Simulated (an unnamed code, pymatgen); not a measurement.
# VCuS3, a series: strain component xx

Space group Pm-3m (no. 221), a = 4.4869 Å.

| site | atom | x | y | z |
| --- | --- | --- | --- | --- |
| 1a | Cu | 0 | 0 | 0 |
| 1b | V | 1/2 | 1/2 | 1/2 |
| 3c | S | 0 | 1/2 | 1/2 |

A made-up structure: cell and coordinates come from a PBEsol relaxation of a made-up starting structure.

Simulated with pymatgen: kinematic powder X-ray diffraction, neutral independent atoms without anomalous dispersion, Lorentz-polarisation factor of an unpolarised beam without monochromator; no thermal factor.

Radiation: Cu Kα (mean) X-rays, λ = 1.54184 Å; lines of intensity 2 or more. The frame has x along a, y in the ab plane and z along c*. The series: strain component xx, fractional coordinates held.

Lines within 0.002° are merged and each list is scaled to its strongest, cut at its first lines and, in the strained lists, at 1. Unstrained pattern:

```
 2θ (°)   d (Å)      I       hkl
 19.787  4.4869    4.7       100
 28.125  3.1727   84.8       110
 34.626  2.5905   61.0       111
 40.196  2.2435  100.0       200
 49.778  1.8318   33.7       211
 58.151  1.5864   61.2       220
 65.821  1.4189   13.3       310
 69.479  1.3529   20.7       311
 73.051  1.2953   19.9       222
 80.013  1.1992   14.1       321
 86.827  1.1217    9.6       400
 93.596  1.0576    7.0  411, 330
 96.994  1.0294   10.2       331
100.417  1.0033   30.7       420
107.391  0.9566    3.9       332
114.644  0.9159   30.0       422
122.348  0.8800   11.8  431, 510
126.448  0.8635   14.7  511, 333
```

Strain -0.003: cell a = 4.4735 Å, b = 4.4869 Å, c = 4.4869 Å, α = 90.00°, β = 90.00°, γ = 90.00°; space group P4/mmm.

```
2θ (°)      I  hkl
19.787    4.7  010
19.847    2.3  100
28.125   42.4  011
28.168   84.5  110
34.662   91.2  111
40.196  100.0  020
40.322   49.5  200
49.804   33.7  121
49.884   16.7  211
58.151   30.6  022
58.247   60.9  220
65.821    6.6  031
65.843    6.6  130
66.022    6.6  310
69.501   20.7  131
69.675   10.3  311
73.137   29.8  222
80.033    7.0  132
80.095    7.0  231
80.199    7.0  321
86.827    9.6  040
87.154    4.8  400
93.617    4.7  141
93.780    2.3  330
93.923    2.3  411
97.015    5.1  133
```

Strain -0.008: cell a = 4.4510 Å, b = 4.4869 Å, c = 4.4869 Å, α = 90.00°, β = 90.00°, γ = 90.00°; space group P4/mmm.

```tsv
2θ (°)	I	hkl
19.787	4.7	010
19.948	2.3	100
28.125	42.4	011
28.241	84.0	110
34.722	90.7	111
40.196	100.0	020
40.535	48.7	200
49.849	33.6	121
50.064	16.6	211
58.151	30.6	022
58.409	60.4	220
65.821	6.6	031
65.881	6.6	130
66.360	6.5	310
69.537	20.7	131
70.004	10.1	311
73.280	29.6	222
80.068	7.0	132
80.235	7.0	231
80.513	6.9	321
86.827	9.6	040
87.704	4.7	400
93.651	4.7	141
94.091	2.3	330
94.475	2.3	411
97.049	5.1	133
```

Strain -0.015: cell a = 4.4196 Å, b = 4.4869 Å, c = 4.4869 Å, α = 90.00°, β = 90.00°, γ = 90.00°; space group P4/mmm.

| 2θ (°) | I | hkl |
| --- | --- | --- |
| 19.787 | 4.7 | 010 |
| 20.091 | 2.2 | 100 |
| 28.125 | 42.4 | 011 |
| 28.345 | 83.2 | 110 |
| 34.808 | 90.0 | 111 |
| 40.196 | 100.0 | 020 |
| 40.835 | 47.6 | 200 |
| 49.913 | 33.4 | 121 |
| 50.319 | 16.3 | 211 |
| 58.151 | 30.6 | 022 |
| 58.639 | 59.6 | 220 |
| 65.821 | 6.6 | 031 |
| 65.934 | 6.6 | 130 |
| 66.841 | 6.3 | 310 |
| 69.590 | 20.6 | 131 |
| 70.473 | 9.9 | 311 |
| 73.485 | 29.4 | 222 |
| 80.118 | 7.0 | 132 |
| 80.434 | 6.9 | 231 |
| 80.960 | 6.8 | 321 |
| 86.827 | 9.6 | 040 |
| 88.489 | 4.6 | 400 |
| 93.700 | 4.7 | 141 |
| 94.533 | 2.3 | 330 |
| 95.262 | 2.3 | 411 |
| 97.099 | 5.1 | 133 |

At strain -0.015, 200 at 40.196° splits into 40.196° (020) and 40.835° (200); 110 at 28.125° splits into 28.125° (011) and 28.345° (110); 220 at 58.151° splits into 58.151° (022) and 58.639° (220); 111 at 34.626° moves to 34.808°. The symmetry falls from Pm-3m to P4/mmm. A line shifts by Δ(2θ) = −2 tan θ Δd/d, more at high angle for equal Δd/d.

Wall times in the study that this comes from, which may hold more runs than are used here (VCuS3), all on 4 threads of Intel Xeon at 2.60GHz (Ice Lake), shared host:

| program | run | level | atoms | k-mesh | cutoff | runs | wall time |
| --- | --- | --- | --- | --- | --- | --- | --- |
| pymatgen | X-ray powder pattern | – | – | – | – | 4 | 1.2 to 1.6 s each |
| unnamed code | cell relaxation | PBEsol, spin-polarised | 5 | 6×6×6 | 420 eV | 1 | 15 s |

[Logs are printed without paths, hosts, clocks, repeated set-up lines and the standing remarks that a program may print on its own settings, such as how far it seeks lower states.]

[A formula made up here can match a known compound.]
